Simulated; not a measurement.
# 1T-NiSe2 monolayer in a perpendicular field, part 3 of 3

Aim: how the 1T-NiSe2 monolayer screens a field along its normal, and what the field does to its bands. A positive field points along +c.

Plane-wave DFT, PBE-D3(BJ), built-in PAW.

So far, gap along the path (eV): step 3 (single point, field 0) 0.0874; step 4 (field 0.1 V/Å) 0.0874.

**5. Single point, field -0.1 V/Å**

Input file input.yaml:

```yaml
crystal:
  lattice:
    - [3.4928868165, 0.0, 0.0]
    - [-1.7464434082, 3.0249287156, 0.0]
    - [0.0, 0.0, 20.517266056]
  atoms:
    - { symbol: Se, position: [0.6666666667, 0.3333333333, 0.4386549346] }
    - { symbol: Ni, position: [0.0, 0.0, 0.5] }
    - { symbol: Se, position: [0.3333333333, 0.6666666667, 0.5613450654] }
kpoints:
  mp_grid: { grid: [18, 18, 1] }
  band_path:
    path: [[0, 0, 0], [0.5, 0, 0], [0.33333333, 0.33333333, 0], [0, 0, 0]]
    npoints: 16
hamiltonian:
  xc: pbe
  dispersion: d3bj
scf:
  occupations: { method: fermi_dirac, width: 0.02585 }
  convergence: { dr2_threshold: 1.0e-10 }
efield:
  axis: 3
  dipole_correction: true
  ramp_position: 0.97
  ramp_width: 0.06
  amplitude: -0.1
output:
  write_potential: true
  write_density: true
  volumetric_format: npy
```

Run with:

```bash
> dft run input.yaml --threads 2 --pin off --max-ram 3072MiB --backend cpu --events-out ev --progress --plain --runs-dir out
```

Numbers of over 12 decimals in the logs are rounded to 6 here.

The log of the run:

```text
[...]
Crystal: 3 atoms, lattice volume = 216.780 Å³
Basis set: ecut = 420 eV, 4239 PW (Γ)
Bands: 30, of which v1, the nominal top of the filled ones, is band 25 counted from 1 (24 counted from 0)
Symmetry: 6 space group operations
k-points: 37 of 324 (time reversal used)
[...]
k-point 0: bands = [... 21 lower, -2.5084, -1.7920, -0.7055, -0.7055, 0.8500, 0.8500, 3.3497, 3.9067, ... 1 higher]
  k-point 1: bands = [... 21 lower, -2.5426, -1.7308, -0.9028, -0.7597, 0.6478, 0.8279, 3.4158, 3.9675, ... 1 higher]
  k-point 2: bands = [... 21 lower, -2.6539, -1.5848, -1.3250, -0.9187, 0.1656, 0.7757, 3.5897, 4.1233, ... 1 higher]
  k-point 36: bands = [... 21 lower, -3.9390, -3.1427, -2.4704, -2.4672, -0.3060, -0.3056, 5.2084, 6.8752, ... 1 higher]
[key lines of the parts left out:]
SCF converged after 13 iterations
Free energy (F): -16779.401430 eV
Fermi energy:    -0.684016 eV
Dipole field:    D = -0.024151 V/Å  (p = -0.028933 e·Å, saw-weighted, corrected)
```

Run time: 14 s. Hardware: 2 threads of Intel Xeon Platinum 8375C at 2.90GHz (Ice Lake), shared host; peak memory 0.62 GiB; 28 s of CPU time.

The dipole is -0.0289 e·Å, and the gap 0.087 eV.

**6. Response, atoms held**

This step: plane-wave DFT, PBE-D3(BJ), built-in PAW; response to a field along the normal, atoms held.

The dipoles give the slope, and the difference of two potentials shows where the field is screened.

Numbers from this step:

```
equivalent conductor thickness p/(ε₀AE) : 4.955 Å
distance between the outer atoms        : 2.517 Å
```

Table of dipole of the cell by applied field:

```
applied field (V/Å)  dipole of the cell (e·Å)
            -0.1000                   -0.0289
             0.0000                   -7.3e-8
             0.1000                    0.0289
```

Local field over the applied field, running mean. From the potentials at -0.1 and 0.1 V/Å; running mean over 2.5 Å. The local field over applied field by z:

z (Å), local field over applied field and a bar:
```
     4.13      0.999 ##############################
     4.42      0.998 ##############################
     4.84      0.995 ##############################
     5.13      0.991 ##############################
     5.41      0.984 ##############################
     5.84      0.965 #############################
     6.13      0.941 ############################
     6.41      0.904 ###########################
     6.84      0.815 ########################
     7.12      0.733 ######################
     7.41      0.639 ###################
     7.84      0.489 ###############
     8.12      0.389 ############
     8.41      0.291 #########
     8.83      0.164 #####
     9.12      0.099 ###
     9.40      0.054 #
     9.83      0.018 
    10.12      0.009 
    10.40      0.009 
    10.69      0.018 
    11.11      0.054 #
    11.40      0.099 ###
    11.68      0.164 #####
    12.11      0.291 #########
    12.40      0.389 ############
    12.68      0.489 ###############
    13.11      0.639 ###################
    13.39      0.733 ######################
    13.68      0.815 ########################
    14.11      0.904 ###########################
    14.39      0.941 ############################
    14.68      0.965 #############################
    15.10      0.984 ##############################
    15.39      0.991 ##############################
    15.67      0.995 ##############################
    16.10      0.998 ##############################
    16.39      0.999 ##############################
```

Electrons, planar mean, per unit field. Table of induced electron density by z:

```
z (Å)  induced electron density (e/Å³ per V/Å)
 4.13                                   5.4e-6
 4.42                                   9.9e-6
 4.84                                   2.4e-5
 5.13                                   4.3e-5
 5.41                                   7.6e-5
 5.84                                   1.7e-4
 6.13                                   2.9e-4
 6.41                                   4.9e-4
 6.84                                  0.00102
 7.12                                  0.00161
 7.41                                  0.00238
 7.84                                  0.00342
 8.12                                  0.00323
 8.41                                  0.00205
 8.83                                   8.7e-4
 9.12                                   6.4e-4
 9.40                                   5.9e-4
 9.83                                  -1.1e-4
10.12                                   5.0e-5
10.40                                  -5.0e-5
10.69                                   1.1e-4
11.11                                  -5.9e-4
11.40                                  -6.4e-4
11.68                                  -8.7e-4
12.11                                 -0.00205
12.40                                 -0.00323
12.68                                 -0.00342
13.11                                 -0.00238
13.39                                 -0.00161
13.68                                 -0.00102
14.11                                  -4.9e-4
14.39                                  -2.9e-4
14.68                                  -1.7e-4
15.10                                  -7.6e-5
15.39                                  -4.3e-5
15.67                                  -2.4e-5
16.10                                  -9.9e-6
16.39                                  -5.4e-6
```

The smaller of the gaps on the path and on the k-mesh, counted as 0 under 0.03 eV. The gap stays at 0.0874 eV for applied field from -0.1 to 0.1 V/Å.

By hand: between -0.1 and 0.1 V/Å the dipole changes by 0.05786 e·Å, a slope of 0.2893 e·Å²/V. A perfect conductor of thickness t has p = ε₀AEt, so t = 180.95 × 0.2893 / 10.566 = 4.96 Å (e/ε₀ = 180.95 V·Å, A in Å²).

The induced dipole is that of a conductor 4.96 Å thick.

**7. Summary of results**

| Quantity | Value |
| --- | --- |
| gap without field | 0.0874 eV |
| ionisation energy, upper face | 4.89 eV |
| electron affinity, upper face | 4.80 eV |
| equivalent conductor thickness, atoms held | 4.96 Å |

What this shows: The induced dipole equals that of a perfect conductor 4.96 Å thick, while the outer atoms lie 2.52 Å apart; an out-of-plane ε follows only once a thickness t is chosen, by 1 − 1/ε = 4.96 Å / t. The gap stays within 0.01 eV of 0.09 eV over the fields run, up to 0.1 V/Å in size. Semilocal functionals give gaps that are too small, and excitons are not included. The main runs have no spin polarisation; a magnetic state could lie lower and would change these results. Spin-orbit coupling is left out.

[Logs are printed without paths, hosts, clocks, repeated set-up lines and the standing remarks that a program may print on its own settings, such as how far it seeks lower states.]

[Hosts, paths, dates, database ids (printed as entryN), source tags and the programs' standing remarks are cut or masked in the printed files.]

[Maps of the electrostatic potential energy from the program leave out the sawtooth potential of an applied field or a dipole correction, so their vacuum need not be flat; planar profiles and work functions include it.]
